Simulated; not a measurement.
**Phonon-limited resistivity of Nb2AlC (P6_3/mmc)**

Wanted: the electron–phonon coupling λ, α²F(ω) and the phonon-limited resistivity of Nb2AlC (P6_3/mmc), on meshes from cheap to dear.

Calculated with an electronic-structure code; DFT LDA, scalar-relativistic, plane waves, PAW; PAW set soft_1.

Report form: the programs' logs are mostly left out.

### Step 1. Starting point

The structure is hexagonal, space group P6_3/mmc (No. 194). The conventional cell has a = 3.123 Å, b = 3.123 Å, c = 13.938 Å, α = 90.00°, β = 90.00°, γ = 120.00°. Al has 6 Nb at 2.87 Å and 6 Al at 3.12 Å nearest. Nb has 3 C at 2.19 Å and 3 Al at 2.87 Å nearest. Nearest to C lie 6 Nb at 2.19 Å. Farther neighbours are not listed.

### Step 2. Rough relaxation

The start is far from rest, so a relaxation with loose thresholds does the first part.

File input.yaml:

```yaml
crystal:
  lattice:
    - [3.1225695162, 0.0, 0.0]
    - [-1.5612847581, 2.7042245261, 0.0]
    - [0.0, 0.0, 13.93806553]
  atoms:
    - { symbol: Al, position: [0.33333333, 0.66666667, 0.75] }
    - { symbol: Al, position: [0.66666667, 0.33333333, 0.25] }
    - { symbol: Nb, position: [0.33333333, 0.66666667, 0.0897486] }
    - { symbol: Nb, position: [0.66666667, 0.33333333, 0.5897486] }
    - { symbol: Nb, position: [0.66666667, 0.33333333, 0.9102514] }
    - { symbol: Nb, position: [0.33333333, 0.66666667, 0.4102514] }
    - { symbol: C, position: [0.0, 0.0, 0.0] }
    - { symbol: C, position: [0.0, 0.0, 0.5] }
kpoints:
  mp_grid: { grid: [9, 9, 2] }
hamiltonian:
  xc: lda
  pseudopotentials: { kind: paw, paw: { folder: soft_1 }, xc_functional: pbe }
scf:
  occupations: { method: gaussian, width: 0.1 }
output:
  forces: true
  stress: true
  eigenvalues: true
relax:
  adjacent_minimum: "off"
  f_tol: 0.05
  max_steps: 80
  cell: { stress_tol: 0.5 }
```

Command:

```
> dft run input.yaml --threads 8 --pin off --max-ram 20480MiB --backend cpu --events-out ev --progress --plain --runs-dir out
```

Run time: 5.3 s. Hardware: 8 threads of Arm Neoverse V2, shared host; peak memory 0.59 GiB; 36 s of CPU time.

Relaxation path:

| step | energy less that of the first step (eV) | largest force component (eV/Å) | pressure (GPa) | volume (Å³) |
| --- | --- | --- | --- | --- |
| 1 | 0.0000 | 0.9236 | -9.54 | 117.69 |
| 2 | -0.0682 | 0.2937 | 9.20 | 108.54 |
| 3 | -0.1828 | 0.0708 | -0.72 | 113.51 |
| 4 | -0.1860 | 0.0113 | -0.05 | 113.01 |
| 5* | -0.1843 | 0.0113 | -0.08 | 113.01 |

Relaxation steps marked * repeat the geometry before them on a plane-wave basis chosen anew for their cell, so energy and pressure can jump there.

The run keeps the 24 symmetry operations that it works with, so distortions that break them were not tested.

| conventional cell, symmetrised | before | after | change |
| --- | --- | --- | --- |
| a (Å) | 3.123 | 3.088 | -1.1 % |
| b (Å) | 3.123 | 3.088 | -1.1 % |
| c (Å) | 13.938 | 13.683 | -1.8 % |
| volume (Å³/atom) | 14.71 | 14.13 | -4.0 % |

The atoms that moved most (Å, as changes of fractional coordinates times the final cell):

| atom | dx | dy | dz | length |
| --- | --- | --- | --- | --- |
| Nb4 | 0.000 | 0.000 | -0.018 | 0.018 |
| Nb3 | 0.000 | 0.000 | -0.018 | 0.018 |
| Nb5 | 0.000 | 0.000 | 0.018 | 0.018 |
| Nb6 | 0.000 | 0.000 | 0.018 | 0.018 |

This step gave:

```yaml
pressure: -0.07947 GPa
volume_per_atom: 14.13 Å³/atom
metallic_on_mesh: yes
gap_on_the_k_mesh: 0 eV
```

The largest force is now 0.011 eV/Å and the largest stress component 0.30 GPa.

### Step 3. Relaxation

Lattice constant and positions set the bands and the force constants, so the cell is relaxed first.

input.yaml, the sections that differ from step 2:

```yaml
crystal:
  lattice:
    - [3.0882037607, 0.0, 0.0]
    - [-1.5441018803, 2.6744629088, 0.0]
    - [0.0, 0.0, 13.6828823816]
  atoms:
    - { symbol: Al, position: [0.3333333333, 0.6666666667, 0.75] }
    - { symbol: Al, position: [0.6666666667, 0.3333333333, 0.25] }
    - { symbol: Nb, position: [0.3333333333, 0.6666666667, 0.0884175415] }
    - { symbol: Nb, position: [0.6666666667, 0.3333333333, 0.5884175415] }
    - { symbol: Nb, position: [0.6666666667, 0.3333333333, 0.9115824585] }
    - { symbol: Nb, position: [0.3333333333, 0.6666666667, 0.4115824585] }
    - { symbol: C, position: [0.0, 0.0, 0.0] }
    - { symbol: C, position: [0.0, 0.0, 0.5] }
relax:
  adjacent_minimum: "off"
  f_tol: 0.005
  max_steps: 80
  cell: { stress_tol: 0.05 }
# kpoints, hamiltonian, scf, output: as in step 2
```

Elapsed: 4.2 s, on 8 threads; peak memory 0.57 GiB; 28 s of CPU time.

Step by step:

| step | energy less that of the first step (eV) | largest force component (eV/Å) | pressure (GPa) | volume (Å³) |
| --- | --- | --- | --- | --- |
| 1 | 0.0000 | 0.0112 | -0.08 | 113.01 |
| 2 | -0.0001 | 0.0104 | 0.04 | 112.96 |
| 3 | -0.0005 | 0.0000 | -0.02 | 113.00 |
| 4 | -0.0004 | 0.0000 | -0.02 | 113.00 |

The log counts 1 steps on a newly chosen plane-wave basis, not all of them marked here; energy and pressure can jump at such steps.

| conventional cell, symmetrised | before | after | change |
| --- | --- | --- | --- |
| a (Å) | 3.088 | 3.085 | -0.1 % |
| b (Å) | 3.088 | 3.085 | -0.1 % |
| c (Å) | 13.683 | 13.712 | +0.2 % |
| volume (Å³/atom) | 14.13 | 14.13 | -0.0 % |

Final coordinates:

```cif
data_structure
_symmetry_space_group_name_H-M 'P 1'
_symmetry_Int_Tables_number 1
_cell_length_a 3.0848
_cell_length_b 3.0848
_cell_length_c 13.7122
_cell_angle_alpha 90.000
_cell_angle_beta 90.000
_cell_angle_gamma 120.000
_cell_volume 113.00
loop_
_atom_site_label
_atom_site_type_symbol
_atom_site_fract_x
_atom_site_fract_y
_atom_site_fract_z
_atom_site_occupancy
Al1 Al 0.33333 0.66667 0.75000 1
Al2 Al 0.66667 0.33333 0.25000 1
Nb3 Nb 0.33333 0.66667 0.08836 1
Nb4 Nb 0.66667 0.33333 0.58836 1
Nb5 Nb 0.66667 0.33333 0.91164 1
Nb6 Nb 0.33333 0.66667 0.41164 1
C7 C 0.00000 0.00000 0.00000 1
C8 C 0.00000 0.00000 0.50000 1
```

This step gave:

| Item | Value |
| --- | --- |
| pressure | -0.02001 GPa |

The largest force is now 2.4e-5 eV/Å and the largest stress component 0.022 GPa.

### Step 4. Relaxing tightly for phonons

No force is left; the cell is relaxed once more with another smearing and tight thresholds.

File input.yaml:

```yaml
crystal:
  lattice:
    - [3.0847776814, 0.0, 0.0]
    - [-1.5423888407, 2.6714958372, 0.0]
    - [0.0, 0.0, 13.7122102408]
  atoms:
    - { symbol: Al, position: [0.3333333333, 0.6666666667, 0.75] }
    - { symbol: Al, position: [0.6666666667, 0.3333333333, 0.25] }
    - { symbol: Nb, position: [0.3333333333, 0.6666666667, 0.0883552253] }
    - { symbol: Nb, position: [0.6666666667, 0.3333333333, 0.5883552253] }
    - { symbol: Nb, position: [0.6666666667, 0.3333333333, 0.9116447747] }
    - { symbol: Nb, position: [0.3333333333, 0.6666666667, 0.4116447747] }
    - { symbol: C, position: [0.0, 0.0, 0.0] }
    - { symbol: C, position: [0.0, 0.0, 0.5] }
kpoints:
  mp_grid: { grid: [12, 12, 2] }
hamiltonian:
  xc: lda
  pseudopotentials: { kind: paw, paw: { folder: soft_1 }, xc_functional: pbe }
scf:
  occupations: { method: methfessel_paxton, width: 0.2 }
output:
  forces: true
  stress: true
  eigenvalues: true
relax:
  adjacent_minimum: "off"
  f_tol: 0.001
  max_steps: 60
  cell: { stress_tol: 0.01 }
```

Run time: 8.8 s. Hardware: 8 threads; peak memory 0.62 GiB; 64 s of CPU time.

Relaxation path:

| step | energy less that of the first step (eV) | largest force component (eV/Å) | pressure (GPa) | volume (Å³) |
| --- | --- | --- | --- | --- |
| 1 | 0.0000 | 0.3124 | -0.09 | 113.00 |
| 2 | 0.0132 | 0.3901 | 1.58 | 111.10 |
| 3 | -0.0099 | 0.0244 | -0.25 | 112.61 |
| 4 | -0.0101 | 0.0041 | 0.07 | 112.46 |
| 5 | -0.0101 | 0.0001 | 0.00 | 112.50 |
| 6 | -0.0099 | 0.0001 | 0.00 | 112.50 |

The log counts 1 steps on a newly chosen plane-wave basis, not all of them marked here; energy and pressure can jump at such steps. Relaxation step 2 was tried and not accepted.

| conventional cell, symmetrised | before | after | change |
| --- | --- | --- | --- |
| a (Å) | 3.085 | 3.074 | -0.3 % |
| b (Å) | 3.085 | 3.074 | -0.3 % |
| c (Å) | 13.712 | 13.744 | +0.2 % |
| volume (Å³/atom) | 14.13 | 14.06 | -0.4 % |

The atoms that moved most (Å, as changes of fractional coordinates times the final cell):

| atom | dx | dy | dz | length |
| --- | --- | --- | --- | --- |
| Nb3 | 0.000 | 0.000 | 0.012 | 0.012 |
| Nb4 | 0.000 | 0.000 | 0.012 | 0.012 |
| Nb6 | 0.000 | 0.000 | -0.012 | 0.012 |
| Nb5 | 0.000 | 0.000 | -0.012 | 0.012 |

This step gave:

```
pressure        : -0.003339 GPa
volume per atom : 14.06 Å³/atom
```

The largest force is now 7.5e-5 eV/Å and the largest stress component 0.0058 GPa, small enough for phonons.

### Step 5. Phonons by linear response: q 2×2×1, k 6×6×1

Couplings are defined for a stable lattice alone, so phonons come first.

File input.yaml:

```yaml
crystal:
  lattice:
    - [3.0742812555, 0.0, 0.0]
    - [-1.5371406278, 2.6624056657, 0.0]
    - [0.0, 0.0, 13.7442009242]
  atoms:
    - { symbol: Al, position: [0.3333333333, 0.6666666667, 0.75] }
    - { symbol: Al, position: [0.6666666667, 0.3333333333, 0.25] }
    - { symbol: Nb, position: [0.3333333333, 0.6666666667, 0.0892644242] }
    - { symbol: Nb, position: [0.6666666667, 0.3333333333, 0.5892644242] }
    - { symbol: Nb, position: [0.6666666667, 0.3333333333, 0.9107355758] }
    - { symbol: Nb, position: [0.3333333333, 0.6666666667, 0.4107355758] }
    - { symbol: C, position: [0.0, 0.0, 0.0] }
    - { symbol: C, position: [0.0, 0.0, 0.5] }
kpoints:
  mp_grid: { grid: [6, 6, 1] }
hamiltonian:
  xc: lda
  pseudopotentials: { kind: paw, paw: { folder: soft_1 }, xc_functional: pbe }
scf:
  occupations: { method: methfessel_paxton, width: 0.2 }
output:
  eigenvalues: true
phonons:
  method: dfpt
  qmesh: [2, 2, 1]
  temperatures: { t_max: 1000, t_step: 50 }
  qpath:
    path:
      - [[0.0, 0.0, 0.0], [0.5, 0.0, 0.0], [0.33333333, 0.33333333, 0.0], [0.0, 0.0, 0.0], [0.0, 0.0, 0.5], [0.5, 0.0, 0.5], [0.33333333, 0.33333333, 0.5], [0.0, 0.0, 0.5]]
      - [[0.5, 0.0, 0.5], [0.5, 0.0, 0.0]]
      - [[0.33333333, 0.33333333, 0.5], [0.33333333, 0.33333333, 0.0]]
    npoints: 10
```

The job ended after 18 s (8 threads; peak memory 0.74 GiB).

Numbers from this step:

```
zero-point energy                                                              : 0.4876 eV/cell
share of imaginary modes in the plain interpolation between solved wavevectors : 0
highest frequency, solved or plainly interpolated                              : 658.5 cm⁻¹
Debye temperature (second moment)                                              : 706 K
```

Solved on the 2×2×1 mesh alone; all other wavevectors are interpolated, and an axis with one point has no dispersion of its own. The phonon branches at the labelled points (cm⁻¹):

| point | branch 1 | branch 2 | branch 3 | branch 4 | branch 21 | branch 22 | branch 23 | branch 24 |
| --- | --- | --- | --- | --- | --- | --- | --- | --- |
| Γ | 0 | 0 | 0 | 84 | 655 | 655 | 657 | 657 |
| halfway | 107 | 119 | 134 | 144 | 651 | 656 | 656 | 656 |
| M | 150 | 158 | 169 | 175 | 644 | 657 | 657 | 658 |
| halfway | 155 | 160 | 190 | 192 | 646 | 654 | 657 | 657 |
| K | 160 | 160 | 198 | 206 | 650 | 650 | 656 | 656 |
| halfway | 112 | 142 | 148 | 161 | 652 | 653 | 654 | 658 |
| Γ | 0 | 0 | 0 | 84 | 655 | 655 | 657 | 657 |
| halfway | 26 | 26 | 40 | 73 | 655 | 655 | 657 | 657 |
| A | 51 | 51 | 51 | 51 | 656 | 656 | 656 | 656 |
| halfway | 120 | 120 | 128 | 128 | 653 | 653 | 656 | 656 |
| L | 154 | 154 | 172 | 172 | 651 | 651 | 658 | 658 |
| halfway | 158 | 158 | 190 | 190 | 652 | 652 | 655 | 655 |
| H | 159 | 159 | 203 | 203 | 653 | 653 | 653 | 653 |
| halfway | 129 | 129 | 148 | 148 | 654 | 654 | 655 | 655 |
| A | 51 | 51 | 51 | 51 | 656 | 656 | 656 | 656 |
| jump to L | 154 | 154 | 172 | 172 | 651 | 651 | 658 | 658 |
| halfway | 151 | 157 | 170 | 174 | 646 | 656 | 657 | 658 |
| M | 150 | 158 | 169 | 175 | 644 | 657 | 657 | 658 |
| jump to H | 159 | 159 | 203 | 203 | 653 | 653 | 653 | 653 |
| halfway | 160 | 160 | 200 | 205 | 651 | 651 | 655 | 655 |
| K | 160 | 160 | 198 | 206 | 650 | 650 | 656 | 656 |

Among the solved wavevectors the lowest mode, translations apart, is 83.5 cm⁻¹, so these are real on this k mesh.

### Step 6. Electron–phonon run: q 2×2×1, k 6×6×1, scattering 12×12×8

A first run on coarse meshes.

Changes to input.yaml since step 5:

```diff
@@ -33 +33,6 @@
     npoints: 10
+  electrical_resistivity:
+    mesh: [12, 12, 8]
+    temperatures: [20.0, 50.0, 80.0, 100.0, 150.0, 200.0, 273.0, 300.0, 400.0, 500.0, 600.0, 800.0]
+  superconductivity: { mesh: [12, 12, 8], eliashberg_equations: false }
+  electron_occupations: "off"
```

It took 68 s on 8 threads; peak memory 1.9 GiB; 7.8 min of CPU time.

Numbers from this step:

```yaml
resistivity_at_300_k: 25.44 μΩ cm, mean of the axes
coupling_constant_lambda: 0.3746
density_of_states_at_the_fermi_level: 1.919 states/eV a spin and cell
log_mean_phonon_energy_omega_log: 27.89 meV
transport_coupling_constant_lambda_tr: 0.3827, 0.3827, 0.3493 (xx, yy, zz)
drude_plasma_energy: 5.389, 5.389, 2.535 eV (xx, yy, zz)
resistivity_times_mean_free_path: 10.05, 10.05, 36.17 × 10⁻¹⁶ Ω m² (xx, yy, zz)
second_moment_phonon_energy_omega: 38.95 meV
```

Phonon-limited, linearised Boltzmann equation on a 12x12x8 mesh. Table of resistivity by temperature; values in μΩ cm:

| temperature (K) | along x | along z |
| --- | --- | --- |
| 20 | 0.00105 | 0.00970 |
| 50 | 0.176 | 0.828 |
| 80 | 1 | 4.45 |
| 100 | 1.85 | 8.13 |
| 150 | 4.33 | 18.8 |
| 200 | 6.93 | 29.9 |
| 273 | 10.7 | 46.1 |
| 300 | 12.1 | 52.0 |
| 400 | 17.1 | 74.0 |
| 500 | 21.9 | 95.7 |
| 600 | 26.5 | 117 |
| 800 | 35.3 | 157 |

By its own test the run is not converged in the mesh. λ = 0.375 and 25.4 μΩ cm at 300 K. The run's own test puts 54 % between its two finest meshes on the component of the resistivity at 300 K that moves most, so it is not converged. By the run's own test λ moves by 28 % between its two finest scattering meshes.

### Step 7. Resistivity: q 3×3×1, k 9×9×2, scattering 12×12×8

The next rung changes the q mesh, which sets the reach of the force constants and couplings; the k mesh of the density and its response; the phonon self-energy between the q points, now taken in.

Changes to input.yaml since step 6:

```diff
@@ -15,3 +15,3 @@
 kpoints:
-  mp_grid: { grid: [6, 6, 1] }
+  mp_grid: { grid: [9, 9, 2] }
 hamiltonian:
@@ -25,3 +25,3 @@
   method: dfpt
-  qmesh: [2, 2, 1]
+  qmesh: [3, 3, 1]
   temperatures: { t_max: 1000, t_step: 50 }
@@ -36,3 +36,2 @@
     temperatures: [20.0, 50.0, 80.0, 100.0, 150.0, 200.0, 273.0, 300.0, 400.0, 500.0, 600.0, 800.0]
-  superconductivity: { mesh: [12, 12, 8], eliashberg_equations: false }
-  electron_occupations: "off"
+  superconductivity: { mesh: [12, 12, 8] }
```

It took 12 min on 8 threads; peak memory 8.1 GiB.

Numbers from this step:

```yaml
zero_point_energy: 0.4886 eV/cell
highest_frequency_solved_or_plainly_interpolated: 676.7 cm⁻¹
debye_temperature_second_moment: 708 K
resistivity_at_300_k: 26.11 μΩ cm, mean of the axes
coupling_constant_lambda: 0.4022
density_of_states_at_the_fermi_level: 2.069 states/eV a spin and cell
log_mean_phonon_energy_omega_log: 26.2 meV
transport_coupling_constant_lambda_tr: 0.414, 0.414, 0.3776 (xx, yy, zz)
drude_plasma_energy: 5.407, 5.407, 2.537 eV (xx, yy, zz)
resistivity_times_mean_free_path: 10.11, 10.11, 35.24 × 10⁻¹⁶ Ω m² (xx, yy, zz)
second_moment_phonon_energy_omega: 37.97 meV
```

Some points of the scattering mesh along the symmetry lines, up to three branches each (those of largest λ), at most 39 rows; the frequencies are those of the scattering step, which can differ from the solved and plainly interpolated ones; single rows converge slowly. Mode couplings:

| q1 | q2 | q3 | branch | ħω (meV) | λ_q | half width (meV) |
| --- | --- | --- | --- | --- | --- | --- |
| 0.3333 | 0.3333 | 0 | 1 | 20.51 | 0.0306 | 0.0835 |
| 0.3333 | 0.3333 | 0 | 4 | 26.55 | 0.0397 | 0.182 |
| 0.3333 | 0.3333 | 0 | 5 | 26.55 | 0.0397 | 0.182 |
| 0 | 0 | 0.375 | 3 | 7.54 | 0.0556 | 0.0206 |
| 0 | 0 | 0.375 | 15 | 30.29 | 0.15 | 0.894 |
| 0 | 0 | 0.375 | 16 | 32.25 | 0.203 | 1.37 |
| 0.4167 | 0.1667 | 0.5 | 1 | 19.91 | 0.0163 | 0.042 |
| 0.4167 | 0.1667 | 0.5 | 2 | 19.91 | 0.0163 | 0.042 |
| 0.4167 | 0.1667 | 0.5 | 5 | 26.5 | 0.0132 | 0.0604 |
| 0.5 | 0 | 0.375 | 3 | 21.94 | 0.0211 | 0.066 |
| 0.5 | 0 | 0.375 | 5 | 24.85 | 0.032 | 0.128 |
| 0.5 | 0 | 0.375 | 6 | 24.91 | 0.0202 | 0.0814 |
| 0.3333 | 0.3333 | 0 | 1 | 20.51 | 0.0306 | 0.0835 |
| 0.3333 | 0.3333 | 0 | 4 | 26.55 | 0.0397 | 0.182 |
| 0.3333 | 0.3333 | 0 | 5 | 26.55 | 0.0397 | 0.182 |

By its own test the run is not converged in the mesh. λ = 0.402 and 26.1 μΩ cm at 300 K, against 0.375 and 25.4 in the run with q 2×2×1, k 6×6×1, scattering 12×12×8 (+7.4 % and +2.6 %). The run's own test puts 55 % between its two finest meshes on the component of the resistivity at 300 K that moves most, more than that change; on the next coarser mesh the mean ρ changes by -0.4 % between the two runs, against +2.6 % on the finest. By the run's own test λ moves by 35 % between its two finest scattering meshes.

(Part 1 of 2 ends here.)

[Logs are printed without paths, hosts, clocks, repeated set-up lines and the standing remarks that a program may print on its own settings, such as how far it seeks lower states.]

[Hosts, paths, dates, database ids (printed as entryN), source tags and the programs' standing remarks are cut or masked in the printed files.]
